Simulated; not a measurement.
# Simulated STM of Pt(110)-(2x1)-Au surface alloy, part 2 of 3

Aim: Tersoff-Hamann images and vacuum spectra of Pt(110)-(2x1)-Au surface alloy.

Plane-wave DFT, r2SCAN, built-in PAW (the session's first sound run).

So far, work function, upper face (eV): step 2 (relaxation) 5.26.

## (3) Band densities for the images

This step: plane-wave DFT, r2SCAN, built-in PAW; Tersoff-Hamann images.

In the Tersoff-Hamann model the current follows the density of the states between the Fermi level and the bias, at the tip's place. That density is a faint tail, so the mesh is dense, empty bands are added and converged tightly, and narrow windows give the spectrum.

File input.yaml:

```yaml
crystal:
  lattice:
    - [3.92, 0.0, 0.0]
    - [0.0, 5.5437171645, 0.0]
    - [0.0, 0.0, 22.8437171645]
  atoms:
    - { symbol: Pt, position: [0.0, 0.0, 0.3720935581] }
    - { symbol: Pt, position: [0.0, 0.5, 0.3720935581] }
    - { symbol: Pt, position: [0.5, 0.25, 0.4327636006] }
    - { symbol: Pt, position: [0.5, 0.75, 0.4327636006] }
    - { symbol: Pt, position: [0.0, 0.0, 0.4926292794] }
    - { symbol: Pt, position: [0.0, 0.5, 0.4959699196] }
    - { symbol: Pt, position: [0.5, 0.2514968121, 0.5589684182] }
    - { symbol: Pt, position: [0.5, 0.7485031879, 0.5589684182] }
    - { symbol: Pt, position: [0.0, 0.0, 0.6112022396] }
    - { symbol: Au, position: [0.0, 0.5, 0.622966857] }
kpoints:
  mp_grid: { grid: [16, 12, 1] }
hamiltonian:
  xc: r2scan
scf:
  occupations: { method: fermi_dirac, width: 0.05 }
  convergence: { dr2_threshold: 1.0e-09 }
  n_extra_bands: 22
efield:
  axis: 3
  dipole_correction: true
  ramp_position: 0.97
  ramp_width: 0.06
output:
  band_densities:
    - { e_range: [-0.1, 0] }
    - { e_range: [-0.5, 0] }
    - { e_range: [-1.0, 0] }
    - { e_range: [0, 0.1] }
    - { e_range: [0, 0.5] }
    - { e_range: [0, 1.0] }
    - { e_range: [-2.0, -1.8] }
    - { e_range: [-1.8, -1.6] }
    - { e_range: [-1.6, -1.4] }
    - { e_range: [-1.4, -1.2] }
    - { e_range: [-1.2, -1.0] }
    - { e_range: [-1.0, -0.8] }
    - { e_range: [-0.8, -0.6] }
    - { e_range: [-0.6, -0.4] }
    - { e_range: [-0.4, -0.2] }
    - { e_range: [-0.2, 0.0] }
    - { e_range: [0.0, 0.2] }
    - { e_range: [0.2, 0.4] }
    - { e_range: [0.4, 0.6] }
    - { e_range: [0.6, 0.8] }
    - { e_range: [0.8, 1.0] }
    - { e_range: [1.0, 1.2] }
    - { e_range: [1.2, 1.4] }
    - { e_range: [1.4, 1.6] }
    - { e_range: [1.6, 1.8] }
    - { e_range: [1.8, 2.0] }
  band_residual_tolerance: 0.0001
  dos: { projected: true, e_range: [-5, 4] }
  write_potential: true
  write_density: true
  volumetric_format: npy
```

On the command line:

```
$ dft run input.yaml --threads 4 --pin off --max-ram 12288MiB --backend cpu --events-out ev --progress --plain --runs-dir out
```

Numbers of over 12 decimals in the logs are rounded to 6 here.

The log of the run:

```text
[...]
Crystal: 10 atoms, lattice volume = 496.425 Å³
Basis set: ecut = 500 eV, 12621 PW (Γ), exchange–correlation on 120×180×720 points (64 copies of the dense FFT grid, shifted against one another)
Bands: 113, of which v1, the nominal top of the filled ones, is band 91 counted from 1 (90 counted from 0)
Symmetry: 4 space group operations
[...]
k-points: 63 of 192
[...]
SCF iter   1: F=—  HF=-125989.254310 eV  |F-HF|=—  |Δ(HF+E_count)|=         —  Δρ=1.06e-2  dr2=1.07e0  dr2_τ=1.28e-1  ethr=1.77e-3  p=0.009 e·Å  D=3.26e-3 V/Å  ΔV_dip=-0.07 eV  dr2_dipole=7.69e-2  V_vac-E_F(+/−)=5.36/5.43 eV  ⟨swp⟩=7.9  Hψ=30510  notcnv=0  defer=291
[...]
SCF iter  19: F=-125989.260803 eV  HF=-125989.260803 eV  |F-HF|=2.76e-10  |Δ(HF+E_count)|=  4.95e-10  Δρ=1.07e-7  dr2=1.96e-10  dr2_τ=7.77e-12  ethr=1.00e-12  p=0.010 e·Å  D=3.79e-3 V/Å  ΔV_dip=-0.09 eV  dr2_dipole=1.74e-11  V_vac-E_F(+/−)=5.27/5.35 eV  ⟨swp⟩=8.2  Hψ=20471  notcnv=0
SCF 1 converged in 19 iterations: F = -125989.260803 eV  dr2 = 1.96e-10
[...]
SCF converged after 19 iterations
[...]
Free energy (F): -125989.260803 eV
[...]
Internal energy: -125989.118110 eV  (E = F + TS)
E sigma→0 (E₀):  -125989.189457 eV
Entropy (-TS):   -0.142693 eV (-14.269 meV/atom)
Fermi energy:    3.267519 eV
Dipole field:    D = 0.003788 V/Å  (p = 0.010393 e·Å, saw-weighted, corrected)
Work function:   Φ+ = 5.2678 eV   Φ− = 5.3543 eV
[...]
--- Band table (eV; the first three rows and the last of 63) ---
  k-point 0: bands = [... 87 lower, 3.1273, 3.1904, 3.4317, 3.4466, 3.6210, 3.9157, 5.0621, 5.4029, ... 18 higher]
  k-point 1: bands = [... 87 lower, 3.1998, 3.2223, 3.3547, 3.4432, 3.5647, 3.8798, 4.7037, 4.8870, ... 18 higher]
  k-point 2: bands = [... 87 lower, 3.0854, 3.2551, 3.3143, 3.3958, 3.5073, 3.8416, 3.9238, 4.0964, ... 18 higher]
  k-point 62: bands = [... 87 lower, 2.6058, 2.6748, 3.0285, 3.2741, 3.4521, 3.7720, 3.8310, 4.6896, ... 18 higher]
--- Band densities, each state counted as filled ---
  window                                       electrons  max residual (eV)  cut levels
  e_range: [-0.1, 0]                            1.947917             1.8e-6           0
  e_range: [-0.5, 0]                            8.583333             2.1e-6           0
  e_range: [-1, 0]                             16.875000             2.1e-6           0
  e_range: [0, 0.1]                             1.927083             2.9e-6           0
  e_range: [0, 0.5]                             5.604167             1.0e-5           0
  e_range: [0, 1]                               7.375000             3.9e-5           0
  e_range: [-2, -1.8]                           2.968750             1.4e-6           0
  e_range: [-1.8, -1.6]                         3.114583             1.4e-6           0
  e_range: [-1.6, -1.4]                         2.989583             1.6e-6           0
  e_range: [-1.4, -1.2]                         3.406250             1.6e-6           0
  e_range: [-1.2, -1]                           3.312500             1.5e-6           0
  e_range: [-1, -0.8]                           2.895833             1.9e-6           0
  e_range: [-0.8, -0.6]                         3.354167             1.6e-6           0
  e_range: [-0.6, -0.4]                         3.927083             1.8e-6           0
  e_range: [-0.4, -0.2]                         3.343750             1.7e-6           0
  e_range: [-0.2, 0]                            3.354167             2.1e-6           0
  e_range: [0, 0.2]                             3.375000             1.0e-5           0
  e_range: [0.2, 0.4]                           1.895833             9.4e-6           0
  e_range: [0.4, 0.6]                           0.833333             3.9e-5           0
  e_range: [0.6, 0.8]                           0.708333             2.1e-5           0
  e_range: [0.8, 1]                             0.562500             2.1e-5           0
  e_range: [1, 1.2]                             0.479167             1.8e-5           0
  e_range: [1.2, 1.4]                           0.583333             1.2e-5           0
  e_range: [1.4, 1.6]                           0.520833             1.3e-5           0
  e_range: [1.6, 1.8]                           0.562500             1.4e-5           0
  e_range: [1.8, 2]                             0.697917             1.9e-5           0
```

Wall time 6.3 min (4 threads of Arm Neoverse V2, shared host); peak memory 5.4 GiB; 25 min of CPU time.

This step gave:

* energy at zero smearing: -125989.1895 eV
* work function, upper face: 5.268 eV
* work function, lower face: 5.354 eV
* dipole along the normal: 0.01039 e·Å
* decay constant at -0.1 V: 1.199 Å⁻¹
* decay constant at -0.5 V: 1.250 Å⁻¹
* decay constant at -1 V: 1.284 Å⁻¹
* decay constant at +0.1 V: 1.224 Å⁻¹
* decay constant at +0.5 V: 1.222 Å⁻¹
* decay constant at +1 V: 1.222 Å⁻¹
* step between the vacuum levels: -0.08654 eV

Tip height over the top atom over a1 and a2. Constant current at the density 2.402e-07 e/Å^3, sample bias +0.1 V.

Ten even steps from '_' (4.92 Å) to '@' (5.08 Å):
```
@@@@@@@@@@%%####****++====----------====++****####%%@@@@@@@@
@@@@@@@@%%%%####**++++====----------====++++**####%%%%@@@@@@
@@@@@@%%%%####****++====--------------====++****####%%%%@@@@
%%%%%%%%####****++====----::::::::::----====++****####%%%%%%
##########****++====----::::::::::::::----====++****########
####******++++====----::::..........::::----====++++******##
********++++====----::::......__......::::----====++++******
**++++++++====----::::....__________....::::----====++++++++
++++++++====----::::....______________....::::----====++++++
++++++======----::::....______________....::::----======++++
++++++======----::::....______________....::::----======++++
++++++======----::::....______________....::::----======++++
++++++======----::::....______________....::::----======++++
++++++++====----::::....______________....::::----====++++++
++++++++++====----::......__________......::----====++++++++
******++++++==----::::......______......::::----==++++++****
**********++++==----::::..............::::----==++++********
########****++++==----::::::......::::::----==++++****######
%%%%%%####****++++==----::::::::::::::----==++++****####%%%%
%%%%%%%%%%####**++++==------::::::------==++++**####%%%%%%%%
@@@@@@%%%%%%##****++++==--------------==++++****##%%%%%%@@@@
@@@@@@@@%%%%####**++++====----------====++++**####%%%%@@@@@@
@@@@@@@@@@%%%%##****++====----------====++****##%%%%@@@@@@@@
```
Columns: a1 from 0 to 0.967; rows upwards: a2 from 0 to 0.978.

Tip height over the top atom over a1 and a2. Constant current at the density 1.008e-04 e/Å^3, sample bias +0.5 V.

Values in Å, 12 rows by 16 columns, each cell a mean:
```
3.15 3.14 3.11 3.07 3.02 2.96 2.90 2.86 2.85 2.87 2.92 2.99 3.04 3.09 3.13 3.15
3.12 3.11 3.08 3.04 2.99 2.93 2.87 2.83 2.82 2.85 2.90 2.96 3.01 3.06 3.10 3.12
3.09 3.08 3.05 3.01 2.96 2.90 2.85 2.81 2.80 2.82 2.87 2.93 2.98 3.03 3.06 3.08
3.08 3.07 3.04 3.00 2.95 2.90 2.85 2.81 2.80 2.83 2.87 2.92 2.98 3.02 3.06 3.08
3.10 3.09 3.06 3.02 2.98 2.92 2.87 2.84 2.83 2.85 2.89 2.95 3.00 3.04 3.08 3.10
3.12 3.11 3.08 3.05 3.00 2.94 2.89 2.86 2.85 2.87 2.92 2.97 3.02 3.06 3.10 3.12
3.12 3.11 3.08 3.04 2.99 2.94 2.89 2.86 2.85 2.87 2.91 2.96 3.02 3.06 3.09 3.11
3.09 3.08 3.06 3.02 2.97 2.92 2.87 2.83 2.82 2.84 2.89 2.94 2.99 3.04 3.07 3.09
3.08 3.07 3.04 3.00 2.95 2.90 2.84 2.81 2.80 2.82 2.87 2.92 2.98 3.02 3.06 3.07
3.10 3.08 3.06 3.02 2.96 2.91 2.85 2.81 2.81 2.83 2.88 2.93 2.99 3.04 3.07 3.09
3.13 3.12 3.09 3.05 3.00 2.94 2.88 2.84 2.83 2.86 2.91 2.97 3.02 3.07 3.11 3.13
3.16 3.14 3.12 3.07 3.02 2.96 2.90 2.86 2.85 2.88 2.93 2.99 3.05 3.10 3.13 3.15
```
Columns: a1 from 0 to 0.967; rows upwards: a2 from 0 to 0.978.

Tip height over the top atom over a1 and a2. Constant current at the density 3.687e-07 e/Å^3, sample bias -0.1 V.

Ten even steps from '_' (4.953 Å) to '@' (5.038 Å):
```
@@@@%%%%####**++==--::....__________....::--==++**####%%%%@@
@@%%%%%%####**++==--::....__________....::--==++**####%%%%%%
%%%%%%%%##****++==--::....__________....::--==++****##%%%%%%
%%%%%%%%##****++==--::....__________....::--==++****##%%%%%%
%%%%%%%%##****++==--::::....______....::::--==++****##%%%%%%
%%%%%%%%####**++==----::..............::----==++**####%%%%%%
@@%%%%%%####**++++==--::::..........::::--==++++**####%%%%%%
@@@@@@%%%%##****++==----::::::..::::::----==++****##%%%%@@@@
@@@@@@%%%%####**++++==----::::::::::----==++++**####%%%%@@@@
@@@@@@@@%%%%##****++====----::::::----====++****##%%%%@@@@@@
@@@@@@@@%%%%####**++====--------------====++**####%%%%@@@@@@
@@@@@@@@%%%%####**++====--------------====++**####%%%%@@@@@@
@@@@@@@@%%%%##****++====------::------====++****##%%%%@@@@@@
@@@@@@@@%%####**++++==----::::::::::----==++++**####%%@@@@@@
@@@@@@%%%%####**++====--::::::::::::::--====++**####%%%%@@@@
@@@@%%%%####**++++==----::::......::::----==++++**####%%%%@@
%%%%%%%%####**++====--::::..........::::--====++**####%%%%%%
%%%%%%%%####**++==----::....______....::----==++**####%%%%%%
%%%%%%%%##****++==--::....__________....::--==++****##%%%%%%
%%%%%%%%##****++==--::....__________....::--==++****##%%%%%%
@@%%%%%%##****++==--::....__________....::--==++****##%%%%%%
@@@@%%%%####**++==--::....__________....::--==++**####%%%%@@
@@@@%%%%####**++==--::....__________....::--==++**####%%%%@@
```
Columns: a1 from 0 to 0.967; rows upwards: a2 from 0 to 0.978.

Tip height over the top atom over a1 and a2. Constant current at the density 1.304e-04 e/Å^3, sample bias -1 V.

Ten even steps from '0' (2.71 Å) to '9' (3.23 Å):
```
777666554332110001123345566677
777666554332110001123345566677
776666544322100000122344566667
766665544321100000112344556666
776665544321100000112344556667
777666544321100000112344566677
777776654332110001123345667777
888877665432211011223456677888
998887765543221112234556778889
999988776544322222344567788999
999998876654322222345667889999
999998876654332223345667889999
999998876554322222345567889999
999888766543321112334566788899
888887765443211111234456778888
887776655432110001123455667778
777766554322100000122345566777
776665544321100000112344556667
766665544321100000112344556666
776665544322100000122344556667
777666554322100000122345566677
777666554332110001123345566677
777666554332110001123345566677
```
Columns: a1 from 0 to 0.967; rows upwards: a2 from 0 to 0.978.

Density over a1 and a2. Constant height 5 Å over the top atom, sample bias +1 V.

Ten even steps from '_' (1.08 × 1e-6 e/Å³) to '@' (1.42 × 1e-6 e/Å³):
```
@@@@@@@@%%####**++====--::::::::::::::--====++**####%%@@@@@@
@@@@@@@@%%####**++==----::::::..::::::----==++**####%%@@@@@@
@@@@@@%%%%##**++++==--::::..........::::--==++++**##%%%%@@@@
@@@@%%%%####**++==----::..............::----==++**####%%%%@@
%%%%%%%%##****++==--::::....______....::::--==++****##%%%%%%
%%%%%%####**++====--::....__________....::--====++**####%%%%
%%%%%%####**++==----::....__________....::----==++**####%%%%
%%%%%%####**++==----::..______________..::----==++**####%%%%
%%%%%%%%##**++==----::..______________..::----==++**##%%%%%%
@@@@%%%%##**++++==--::..______________..::--==++++**##%%%%@@
@@@@%%%%##****++==--::..______________..::--==++****##%%%%@@
@@@@%%%%##****++==--::..______________..::--==++****##%%%%@@
@@@@%%%%##**++++==--::..______________..::--==++++**##%%%%@@
@@%%%%%%##**++====--::..______________..::--====++**##%%%%%%
%%%%%%####**++==----::..______________..::----==++**####%%%%
%%%%%%####**++==----::..______________..::----==++**####%%%%
%%%%%%####**++====--::....__________....::--====++**####%%%%
%%%%%%####**++++==--::......______......::--==++++**####%%%%
@@%%%%%%####**++==--::::..............::::--==++**####%%%%%%
@@@@%%%%%%##**++====--::::..........::::--====++**##%%%%%%@@
@@@@@@%%%%##****++==----::::......::::----==++****##%%%%@@@@
@@@@@@@@%%####**++====--::::::::::::::--====++**####%%@@@@@@
@@@@@@@@%%%%##**++====--::::::::::::::--====++**##%%%%@@@@@@
```
Columns: a1 from 0 to 0.967; rows upwards: a2 from 0 to 0.978.

Local density of states 4 A over the top atom against energy, zero at the Fermi level; values in e/(Å³ eV):

| energy (eV) | mean over the cell | over Au (atom 10) | over Pt (atom 9) |
| --- | --- | --- | --- |
| -1.90 | 2.6e-6 | 3.9e-6 | 1.9e-6 |
| -1.70 | 3.8e-6 | 5.8e-6 | 2.6e-6 |
| -1.50 | 5.0e-6 | 8.1e-6 | 3.9e-6 |
| -1.30 | 8.5e-6 | 1.3e-5 | 7.9e-6 |
| -1.10 | 7.2e-6 | 1.0e-5 | 8.2e-6 |
| -0.90 | 4.3e-6 | 7.3e-6 | 5.3e-6 |
| -0.70 | 7.0e-6 | 1.2e-5 | 7.5e-6 |
| -0.50 | 5.2e-6 | 9.9e-6 | 3.9e-6 |
| -0.30 | 6.0e-6 | 1.2e-5 | 5.4e-6 |
| -0.10 | 2.7e-5 | 3.4e-5 | 3.3e-5 |
| -0.05 | 4.1e-5 | 4.9e-5 | 4.9e-5 |
| 0.05 | 2.8e-5 | 3.0e-5 | 4.1e-5 |
| 0.10 | 2.4e-5 | 2.7e-5 | 3.2e-5 |
| 0.30 | 1.8e-5 | 2.2e-5 | 2.1e-5 |
| 0.50 | 1.1e-5 | 1.6e-5 | 1.2e-5 |
| 0.70 | 8.8e-6 | 9.9e-6 | 1.2e-5 |
| 0.90 | 1.2e-5 | 1.6e-5 | 1.4e-5 |
| 1.10 | 5.5e-6 | 7.7e-6 | 4.8e-6 |
| 1.30 | 1.2e-5 | 1.5e-5 | 1.5e-5 |
| 1.50 | 9.2e-6 | 1.3e-5 | 1.0e-5 |
| 1.70 | 1.5e-5 | 2.0e-5 | 1.6e-5 |
| 1.90 | 1.2e-4 | 1.6e-4 | 1.1e-4 |

States from -1 to 0 eV. Table of planar mean of the window's density by height over the top atom:

```
height over the top atom (Å)  planar mean of the window's density (e/Å³)
                        1.50                                     0.00571
                        1.75                                     0.00310
                        2.00                                     0.00166
                        2.25                                      8.8e-4
                        2.50                                      4.7e-4
                        2.75                                      2.5e-4
                        3.00                                      1.3e-4
                        3.25                                      6.9e-5
                        3.50                                      3.6e-5
                        3.75                                      1.9e-5
                        4.00                                      9.9e-6
                        4.25                                      5.2e-6
                        4.50                                      2.8e-6
                        4.75                                      1.5e-6
                        5.00                                      7.7e-7
                        5.25                                      4.1e-7
                        5.50                                      2.2e-7
                        5.75                                      1.2e-7
                        6.00                                      6.2e-8
                        6.25                                      3.3e-8
                        6.50                                      1.8e-8
                        6.75                                      9.6e-9
                        7.00                                      5.3e-9
```

Projected DOS per atom over height of the atomic layer and energy from the Fermi level. Layers: Pt2 Pt2 Pt2 Pt2 PtAu from below.

Ten even steps from '_' (0.14 states/eV) to '@' (2.40 states/eV), each cell a mean:
```
__________
__________
__________
__________
__________
__________
__________
__________
......::..
%%**##====
@@++****++
@@**--##**
%%++==####
##++++****
%%==**==**
%%--==--**
##++++**##
@@**%%**@@
++**++==@@
==**++++%%
**@@++##%%
..==--++**
```
Columns: height of the atomic layer (Å) from 8.5 to 14.1 (not evenly spaced); rows upwards: energy from the Fermi level (eV) from -4.97 to 3.92.

[end of part 2 of 3]

[Logs are printed without paths, hosts, clocks, repeated set-up lines and the standing remarks that a program may print on its own settings, such as how far it seeks lower states.]

[Hosts, paths, dates, database ids (printed as entryN), source tags and the programs' standing remarks are cut or masked in the printed files.]
